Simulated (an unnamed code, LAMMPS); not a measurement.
# Site preference of Al in place of Hf in amorphous 88HfO2-12Y2O3 (mol %) (81 atoms), part 3 of 4

Aim: make Al in place of Hf at several sites of amorphous 88HfO2-12Y2O3 (mol %) (81 atoms), relax each, and compare their energies.

unnamed code; Kohn-Sham DFT, PBE, PAW (set soft_2), plane waves.

The cell: 22 Hf, 6 Y and 53 O. The quench rate of 50 K/ps far exceeds what a furnace or splat quench reaches. The starting topology of bonds comes from the classical model. The Brillouin zone is sampled at Γ only, in a cell whose shortest periodic width is 10 Å. Spin–orbit coupling is left out.

So far. Step 7 (Al on a site of Hf, site Hf18): The relaxation was stopped at its limit after 19 steps, 1.01 eV below its start, with a largest force component of 0.094 eV/Å.

### 8. Al on a site of Hf, site Hf4

The site has 6 bonded neighbours (O6) at 2.11 Å on average. 

input.yaml

```yaml
crystal:
  lattice:
    - [10.4744, 0.0, 0.0]
    - [0.0, 10.4744, 0.0]
    - [0.0, 0.0, 10.4744]
  atoms:
    - { symbol: Hf, position: [0.2431, 0.80253, 0.58913] }
    - { symbol: Hf, position: [0.60195, 0.31605, 0.42076] }
    - { symbol: Hf, position: [0.72953, 0.56653, 0.26642] }
    - { symbol: Al, position: [0.29534, 0.51761, 0.48342], spin: 0.6 }
    - { symbol: Hf, position: [0.00225, 0.35647, 0.32725] }
    - { symbol: Hf, position: [0.17351, 0.96791, 0.25548] }
    - { symbol: Hf, position: [0.30165, 0.19284, 0.42012] }
    [... atom lines 8 to 81 left out ...]
magnetization:
  spin_polarized: true
kpoints:
  mp_grid: { grid: [1, 1, 1] }
hamiltonian:
  xc: pbe
scf:
  occupations: { method: fermi_dirac, width: 0.025 }
  lower_state_search: "off"
output:
  forces: true
  eigenvalues: true
relax:
  f_tol: 0.05
  max_steps: 90
```

Started as:

```bash
$ dft run input.yaml --threads 4 --pin off --max-ram 8192MiB --backend cpu --events-out ev --progress --plain --runs-dir out
```

Numbers of over 12 decimals in the logs are rounded to 6 here.

Output:

```text
[...]
Crystal: 81 atoms, lattice volume = 1149.178 Å³
Basis set: ecut = 420 eV, 22575 PW (Γ), exchange–correlation on 144×144×144 points (8 copies of the dense FFT grid, shifted against one another)
Bands: 563, of which v1, the nominal top of the filled ones, is band 467 counted from 1 (466 counted from 0)
Symmetry: 1 space group operations
[...]
k-points: 1
[...]
Starting moments: Σ|m| = 4.2 μB on 7 of 81 sites
[...]
SCF iter   1: F=—  HF=-384013.745033 eV  |F-HF|=—  |Δ(HF+E_count)|=         —  Δρ=4.57e-2 (↑4.57e-2 ↓4.33e-2)  dr2=1.19e2  dr2_m=1.18e0  M=1.000 μB ∫|m|=2.140 μB  β_m=0.30  ethr=3.10e-3  ⟨swp⟩=6.0  Hψ=3480  notcnv=0  defer=114
[...]
SCF iter   3: F=—  HF=-383987.860332 eV  |F-HF|=—  |Δ(HF+E_count)|=    7.40e0  Δρ=2.26e-2 (↑1.53e-2 ↓2.26e-2)  dr2=1.89e1  dr2_m=7.58e-1  M=1.000 μB ∫|m|=1.526 μB  β_m=0.30  ethr=3.10e-3  ⟨swp⟩=2.0  Hψ=1920  notcnv=0  defer=182
[...]
SCF iter  11: F=—  HF=-383984.651524 eV  |F-HF|=—  |Δ(HF+E_count)|=   1.73e-2  Δρ=2.28e-3 (↑9.83e-4 ↓2.28e-3)  dr2=6.57e-2  dr2_m=2.20e-2  M=0.933 μB ∫|m|=1.104 μB  β_m=0.30  ethr=6.90e-6  ⟨swp⟩=2.0  Hψ=1884  notcnv=0  defer=178
[...]
SCF iter  13: F=—  HF=-383984.655195 eV  |F-HF|=—  |Δ(HF+E_count)|=   8.00e-3  Δρ=1.87e-3 (↑8.14e-4 ↓1.87e-3)  dr2=4.25e-2  dr2_m=1.54e-2  M=0.941 μB ∫|m|=1.105 μB  β_m=0.05  ethr=6.90e-6  ⟨swp⟩=2.0  Hψ=1594  notcnv=0  defer=178
[...]
SCF iter  20: F=—  HF=-383984.667932 eV  |F-HF|=—  |Δ(HF+E_count)|=   2.02e-5  Δρ=5.71e-5 (↑1.78e-5 ↓5.71e-5)  dr2=8.37e-5  dr2_m=6.41e-6  M=0.969 μB ∫|m|=1.112 μB  β_m=0.57  ethr=1.23e-8  ⟨swp⟩=2.0  Hψ=1589  notcnv=0  defer=178
SCF iter  21: F=-383984.667941 eV  HF=-383984.667940 eV  |F-HF|=9.60e-7  |Δ(HF+E_count)|=   7.96e-6  Δρ=9.22e-6 (↑7.72e-6 ↓9.22e-6)  dr2=2.40e-6  dr2_m=3.63e-7  M=0.970 μB ∫|m|=1.113 μB  ethr=6.70e-9  ⟨swp⟩=12.0  Hψ=4827  notcnv=0
SCF 1 converged in 21 iterations: F = -383984.667941 eV  dr2 = 2.40e-6
[...]
relax step   1: F+E_penalty+E_count = -383984.66794116 eV  Δ(F+E_penalty+E_count) = +0.000e0 eV  max|allowed force component| = 1.110e0 eV/Å  Δτ_max = 0.0000 Å  (21 SCF iters, dr2 threshold 6.25e-5 eV, accepted)
[... from here on, the SCF cycles and remarks between the steps are left out ...]
relax step   2: F+E_penalty+E_count = -383985.19758257 eV  Δ(F+E_penalty+E_count) = -5.296e-1 eV  max|allowed force component| = 6.117e-1 eV/Å  Δτ_max = 0.1381 Å  (13 SCF iters, dr2 threshold 7.70e-5 eV, accepted)
relax step   3: F+E_penalty+E_count = -383985.34829895 eV  Δ(F+E_penalty+E_count) = -1.507e-1 eV  max|allowed force component| = 2.590e-1 eV/Å  Δτ_max = 0.0494 Å  (10 SCF iters, dr2 threshold 2.34e-5 eV, accepted)
relax step   4: F+E_penalty+E_count = -383985.39766452 eV  Δ(F+E_penalty+E_count) = -4.937e-2 eV  max|allowed force component| = 2.317e-1 eV/Å  Δτ_max = 0.0531 Å  (14 SCF iters, dr2 threshold 1.20e-5 eV, accepted)
relax step   5: F+E_penalty+E_count = -383985.41882246 eV  Δ(F+E_penalty+E_count) = -2.116e-2 eV  max|allowed force component| = 1.182e-1 eV/Å  Δτ_max = 0.0259 Å  (12 SCF iters, dr2 threshold 9.62e-6 eV, accepted)
relax step   6: F+E_penalty+E_count = -383985.41913511 eV  Δ(F+E_penalty+E_count) = -3.126e-4 eV  max|allowed force component| = 1.986e-1 eV/Å  Δτ_max = 0.0442 Å  (17 SCF iters, dr2 threshold 3.64e-6 eV, accepted)
relax step   7: F+E_penalty+E_count = -383985.42958631 eV  Δ(F+E_penalty+E_count) = -1.045e-2 eV  max|allowed force component| = 7.469e-2 eV/Å  Δτ_max = 0.0215 Å  (14 SCF iters, dr2 threshold 1.03e-5 eV, accepted)
relax step   8: F+E_penalty+E_count = -383985.41496233 eV  Δ(F+E_penalty+E_count) = +1.462e-2 eV  max|allowed force component| = 2.138e-1 eV/Å  Δτ_max = 0.1132 Å  (20 SCF iters, rejected (line search))
relax step   9: F+E_penalty+E_count = -383985.43577012 eV  Δ(F+E_penalty+E_count) = -6.184e-3 eV  max|allowed force component| = 5.521e-2 eV/Å  Δτ_max = 0.0389 Å  (17 SCF iters, accepted)
relax step  10: F+E_penalty+E_count = -383985.43747937 eV  Δ(F+E_penalty+E_count) = -1.709e-3 eV  max|allowed force component| = 4.879e-2 eV/Å  Δτ_max = 0.0275 Å  (15 SCF iters, accepted)
SCF converged after 15 iterations
Magnetization: 0.9872 μB (466.9936 up, 466.0064 down)
Absolute magnetization: 1.1443 μB (∫|ρ↑−ρ↓|, with the PAW one-centre terms)
[...]
Per-site moments (μB) at R_I (Å): [(-0.000588476, 0.842347), (-0.000156354, 0.837629), (-0.000717974, 0.821848), (-0.000681633, 0.787509), (-0.000348453, [...]
Free energy (F): -383985.437479 eV
[...]
Internal energy: -383985.408094 eV  (E = F + TS)
E sigma→0 (E₀):  -383985.422787 eV
Entropy (-TS):   -0.029385 eV (-0.363 meV/atom)
Fermi energy:    9.946598 eV
[...]
Σ components = -383985.437479   (vs F -383985.437479, Δ=0.00e0)
--- Forces (eV/Å), atoms counted from 1 ---
  atom   1  Hf    -0.02160009    -0.02884574    -0.00903497
  atom   2  Hf     0.02187982     0.02080204    -0.01020014
  atom   3  Hf     0.00571815     0.00171825    -0.01933842
  atom   4  Al     0.01075461     0.01695872     0.02658194
[...]
atom  81  O      0.01121570     0.00451706     0.00904397
  max |Σ_I F_I| component: 4.06e-5 eV/Å
--- Band table (eV) ---
[...]
--- Relaxed structure (10 steps of the walk, 9 accepted, 0 SCFs on fresh bases) ---
  F+E_penalty+E_count = -383985.43747937 eV   max|allowed force component| = 4.879e-2 eV/Å
  atoms:
    - { symbol: Hf, position: [0.244939, 0.792280, 0.585500] }
    - { symbol: Hf, position: [0.599234, 0.320062, 0.422138] }
    - { symbol: Hf, position: [0.730289, 0.564727, 0.264452] }
    - { symbol: Al, position: [0.284980, 0.517878, 0.475687] }
[...]
- { symbol: O, position: [0.537082, 0.427190, 0.903487] }
```

The job ended after 10 min (4 threads of Arm Neoverse V2, shared host; peak memory 3.3 GiB; 40 min of CPU time).

The relaxation converged after 10 steps, 0.770 eV below its start, with a largest force component of 0.049 eV/Å.

A closer look about the Al atom, after relaxation: 12 atoms, nearest first, numbered in the order of the input, with positions taken from that point.

```csv
atom,x,y,z,distance (Å),bonds,moment (μB)
Al4,0.00,0.00,0.00,0.00,6,0.00
O44,-1.46,1.22,0.20,1.91,3,0.01
O78,0.21,0.77,-1.79,1.96,4,0.00
O73,-0.15,-0.73,1.83,1.98,3,0.22
O37,-1.16,-1.59,-0.30,1.99,4,0.01
O58,1.22,1.54,0.64,2.07,4,0.00
O57,1.30,-1.46,-0.71,2.08,4,0.00
Hf1,-0.42,2.87,1.15,3.12,6,0.00
Hf8,-1.91,-2.11,1.64,3.29,7,0.00
Hf7,0.21,-3.30,-0.59,3.36,6,0.00
O79,-1.21,-1.35,-2.89,3.41,4,0.01
Y23,1.29,-0.66,-3.15,3.47,7,0.00
```

The column of bonds counts only the pairs O-Hf within 2.83 Å, O-Y within 3.00 Å, O-Al within 2.48 Å; other neighbours, such as metal atoms beside each other in a compound, aren't counted, and periodic images can show an atom twice.

The largest move is 0.17 Å, by Y23.

### 9. Al on a site of Hf, site Hf1

The site has 6 bonded neighbours (O6) at 2.16 Å on average. 

input.yaml, the sections that differ from step 8:

```yaml
crystal:
  lattice:
    - [10.4744, 0.0, 0.0]
    - [0.0, 10.4744, 0.0]
    - [0.0, 0.0, 10.4744]
  atoms:
    - { symbol: Al, position: [0.2431, 0.80253, 0.58913], spin: 0.6 }
    - { symbol: Hf, position: [0.60195, 0.31605, 0.42076] }
    - { symbol: Hf, position: [0.72953, 0.56653, 0.26642] }
    - { symbol: Hf, position: [0.29534, 0.51761, 0.48342] }
    [... atom lines 5 to 81 left out ...]
# magnetization, kpoints, hamiltonian, scf, output, relax: as in step 8
```

Output:

```text
[...]
Pseudopotentials: kind: paw
Pseudopotential: Al, paw, valence charge 3, recommended cutoff 420 eV (normal), Al.paw
Pseudopotential: Hf, paw, valence charge 26, recommended cutoff 420 eV (normal), Hf.paw
Pseudopotential: Y, paw, valence charge 11, recommended cutoff 420 eV (normal), Y.paw
Pseudopotential: O, paw, valence charge 6, recommended cutoff 420 eV (normal), O.paw
[... 5 lines on functional and potentials left out ...]
Crystal: 81 atoms, lattice volume = 1149.178 Å³
Basis set: ecut = 420 eV, 22575 PW (Γ), exchange–correlation on 144×144×144 points (8 copies of the dense FFT grid, shifted against one another)
Bands: 563, of which v1, the nominal top of the filled ones, is band 467 counted from 1 (466 counted from 0)
Symmetry: 1 space group operations
Space group: P1 (ITA 1), of the structure as read, at distance tolerance 1.0e-4 Å
Magnetic group: BNS 1.1 (UNI 1), of the structure as read, at distance tolerance 1.0e-4 Å
k-points: 1
[... 9 lines on functional and potentials left out ...]
Initial density: superposition of atomic densities (chi_scale 0.1, normalization cell, long waves kept (reshape's long-wave potential 0.61 eV rms))
Starting moments: Σ|m| = 4.2 μB on 7 of 81 sites
Initial wavefunctions: pseudopotential atomic-orbital guess
[...]
SCF iter   1: F=—  HF=-384014.141510 eV  |F-HF|=—  |Δ(HF+E_count)|=         —  Δρ=4.67e-2 (↑4.67e-2 ↓4.33e-2)  dr2=1.30e2  dr2_m=9.40e-1  M=1.000 μB ∫|m|=2.303 μB  β_m=0.30  ethr=3.10e-3  ⟨swp⟩=6.0  Hψ=3543  notcnv=0  defer=120
preconditioner: auto → Resta (q_TF=auto, 2.635 Å⁻¹)  ε∞=5.1  [insulator: Δε(μ)=0.142 eV  Ē_g=14.872 eV  σ=0.025 eV  W_gap=0.89  n_scr=364 (ndim 8)  ℏωp=30.1 eV  f_vac=0.048  D(μ)=4.20/eV (n_scr^D=6)  ε∞_Penn≈5.1]
spin=Collinear: Resta preconditioning applied to the charge; magnetization (m = ρ↑ − ρ↓) channel mixes plain (no charge-response kernel on spin).
SCF iter   2: F=—  HF=-383994.719631 eV  |F-HF|=—  |Δ(HF+E_count)|=    1.94e1  Δρ=2.91e-2 (↑2.56e-2 ↓2.91e-2)  dr2=4.13e1  dr2_m=8.78e-1  M=1.000 μB ∫|m|=1.687 μB  β_m=0.30  ethr=3.10e-3  ⟨swp⟩=2.0  Hψ=1937  notcnv=0  defer=182
SCF iter   3: F=—  HF=-383987.389094 eV  |F-HF|=—  |Δ(HF+E_count)|=    7.33e0  Δρ=2.08e-2 (↑1.59e-2 ↓2.08e-2)  dr2=1.82e1  dr2_m=5.53e-1  M=1.000 μB ∫|m|=1.530 μB  β_m=0.30  ethr=3.10e-3  ⟨swp⟩=3.0  Hψ=1934  notcnv=0  defer=178
[...]
SCF iter  10: F=—  HF=-383984.124106 eV  |F-HF|=—  |Δ(HF+E_count)|=   7.20e-2  Δρ=6.86e-3 (↑1.47e-3 ↓6.86e-3)  dr2=7.64e-1  dr2_m=1.41e-1  M=0.980 μB ∫|m|=1.196 μB  β_m=0.30  ethr=8.52e-5  ⟨swp⟩=5.5  Hψ=1660  notcnv=0  defer=178
Mixer restart at iter 10: flushing history
[...]
[... from here on, the SCF cycles and remarks between the steps are left out, and one step in 5 is shown ...]
relax step   2: F+E_penalty+E_count = -383984.50652556 eV  Δ(F+E_penalty+E_count) = -3.718e-1 eV  max|allowed force component| = 7.118e-1 eV/Å  Δτ_max = 0.1697 Å  (12 SCF iters, dr2 threshold 1.00e-4 eV, accepted)
relax step   5: F+E_penalty+E_count = -383985.02758430 eV  Δ(F+E_penalty+E_count) = -1.377e-1 eV  max|allowed force component| = 7.559e-1 eV/Å  Δτ_max = 0.1679 Å  (9 SCF iters, dr2 threshold 1.00e-4 eV, accepted)
relax step  10: F+E_penalty+E_count = -383985.43853001 eV  Δ(F+E_penalty+E_count) = -2.606e-2 eV  max|allowed force component| = 1.072e-1 eV/Å  Δτ_max = 0.1000 Å  (11 SCF iters, accepted)
relax step  15: F+E_penalty+E_count = -383985.50855430 eV  Δ(F+E_penalty+E_count) = -3.294e-2 eV  max|allowed force component| = 2.185e-1 eV/Å  Δτ_max = 0.1950 Å  (9 SCF iters, dr2 threshold 6.25e-6 eV, accepted)
relax step  16: F+E_penalty+E_count = -383985.52626161 eV  Δ(F+E_penalty+E_count) = -1.771e-2 eV  max|allowed force component| = 1.323e-1 eV/Å  Δτ_max = 0.0336 Å  (6 SCF iters, dr2 threshold 4.77e-5 eV, accepted)
[...]
spin=Collinear: Resta preconditioning applied to the charge; magnetization (m = ρ↑ − ρ↓) channel mixes plain (no charge-response kernel on spin).
[...]
Step cancelled. What follows is not a result of the run: it is the report of the last solve that finished, which converged after 6 SCF iterations.
Magnetization: 1.0000 μB (467.0000 up, 466.0000 down)
Absolute magnetization: 1.1755 μB (∫|ρ↑−ρ↓|, with the PAW one-centre terms)
Spin contamination: 0.0055 ħ² per cell (⟨S²⟩ above its minimum at these occupations)
Per-site moments (μB) at R_I (Å): [(-0.000397549, 0.746139), (6.271167613705398e-6, 0.836593), (-3.334504934419332e-5, 0.809731), (7.778850653288092e-6, 0.826270), (0.000146735, 0.851086), [...]
Free energy (F): -383985.526262 eV
Harris-Foulkes:  -383985.526260 eV  (|F-HF|=1.88e-6)
Internal energy: -383985.526261 eV  (E = F + TS)
E sigma→0 (E₀):  -383985.526262 eV
Entropy (-TS):   -0.000000 eV (-0.000 meV/atom)
Fermi energy:    10.279973 eV
--- Per-component energies (eV) ---
[...]
Σ components = -383985.526262   (vs F -383985.526262, Δ=0.00e0)
--- Forces (eV/Å), atoms counted from 1 ---
  atom   1  Al     0.11140100    -0.01509226     0.13233018
  atom   2  Hf    -0.02212048     0.01738626     0.00725476
  atom   3  Hf     0.01009350    -0.04530611    -0.02254202
  atom   4  Hf    -0.03243777    -0.06273388     0.04305908
[...]
atom  81  O      0.00321451     0.03237054     0.03643752
  max |Σ_I F_I| component: 1.58e-3 eV/Å
--- Band table (eV) ---
  k-point 0 ↑: bands = ["-51.0713", "-51.0566", "-51.0178", "-50.9878", [... 547 levels ...], "16.9181", "16.9313", "17.0451", "17.0709", "17.0835", "17.1473", "17.1827", "17.2156", "17.2993", "17.3209", "17.3464", "17.3995"]
  k-point 0 ↓: bands = ["-51.0711", "-51.0566", "-51.0190", "-50.9879", [... 547 levels ...], "16.9209", "16.9332", "17.0504", "17.0747", "17.0917", "17.1508", "17.1867", "17.2192", "17.3024", "17.3248", "17.3503", "17.4032"]
End of that report.
Error: SIGTERM received: cancelled by the caller after 6 completed SCF iterations
```

The job ended after 14 min (4 threads; peak memory 3.3 GiB).

The relaxation was stopped at its limit after 16 steps, 1.39 eV below its start, with a largest force component of 0.13 eV/Å.

The surroundings of the Al atom, after relaxation, nearest first, numbered as they follow in the input and with coordinates relative to it.

```csv
atom,x,y,z,distance (Å),bonds
Al1,0.00,0.00,0.00,0.00,4
O29,1.22,1.18,0.64,1.81,3
O35,-0.02,-1.00,1.52,1.81,3
O72,-1.64,0.62,-0.49,1.82,3
O44,-0.19,-1.39,-1.23,1.87,3
O43,1.14,1.07,-2.33,2.81,2
Hf18,-2.09,-0.91,-2.11,3.11,6
O61,-0.11,1.69,2.75,3.23,3
Hf4,1.28,-2.85,-1.44,3.44,6
O58,2.81,-1.58,-1.22,3.44,3
Hf22,-1.45,-2.21,2.32,3.52,5
Y26,1.39,-0.08,3.29,3.57,8
Hf19,-2.91,2.07,0.29,3.58,5
Hf17,1.25,2.96,1.62,3.60,6
```

The column of bonds counts only the pairs O-Hf within 2.82 Å, O-Y within 3.38 Å, O-Al within 2.27 Å; other neighbours, such as metal atoms beside each other in a compound, aren't counted, and periodic images can show an atom twice.

The largest move is 0.83 Å, by Al1.

[end of part 3 of 4]

[Logs are printed without paths, hosts, clocks, repeated set-up lines and the standing remarks that a program may print on its own settings, such as how far it seeks lower states.]

[Hosts, paths, dates, database ids (printed as entryN), source tags and the programs' standing remarks are cut or masked in the printed files.]
